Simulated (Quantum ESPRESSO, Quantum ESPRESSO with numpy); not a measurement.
```
Band extrema and thermoelectric coefficients of InGa3As4 (ordered alloy, x = 0.7
1.0
     5.76165    0.00000    0.00000
     0.00000    5.76165    0.00000
     0.00000    0.00000    5.76165
Ga In As
3 1 4
Direct
  0.00000 0.00000 0.50000
  0.00000 0.50000 0.00000
  0.50000 0.00000 0.00000
  0.50000 0.50000 0.50000
  0.24056 0.24056 0.75944
  0.24056 0.75944 0.24056
  0.75944 0.24056 0.24056
  0.75944 0.75944 0.75944
# method: DFT PBEsol, scalar-relativistic, plane waves, GBRV ultrasoft pseudopotentials
# program: Quantum ESPRESSO 7.5 and Quantum ESPRESSO with numpy post-processing
# settings of one run: cutoff 45 Ry, 6×6×6 k-mesh, Gaussian occupations, smearing width 0.002 Ry, SCF threshold 1.00e-11 Ry
# cost: 6 runs, 12 min in all on 8 MPI ranks of Arm Neoverse V1, shared host (the runs of this entry)
# notes: The structure was built from a prototype and need not be the compound’s stable phase. Semilocal functionals usually give gaps that are too small, and light masses that are too light along with them. Spin–orbit coupling is left out, which can shift and split bands of the heavier elements.
# gap: 0.101 eV, direct
# valence-band maximum: Γ
# conduction-band minimum: Γ
# hole masses along [100], from the top branch down (mₑ): 0.407, 0.407
# hole masses along [111], from the top branch down (mₑ): 0.961, 0.961
# Seebeck coefficient at 300 K, p-type 1e19 cm⁻³ (x, y, z): 335, 335, 335 µV/K
```

[Launcher and loader lines and one remark on files are left out of these logs.]

[Logs are printed without paths, hosts, clocks, repeated set-up lines and the standing remarks that a program may print on its own settings, such as how far it seeks lower states.]

[Hosts, paths, dates, database ids (printed as entryN), source tags and the programs' standing remarks are cut or masked in the printed files.]
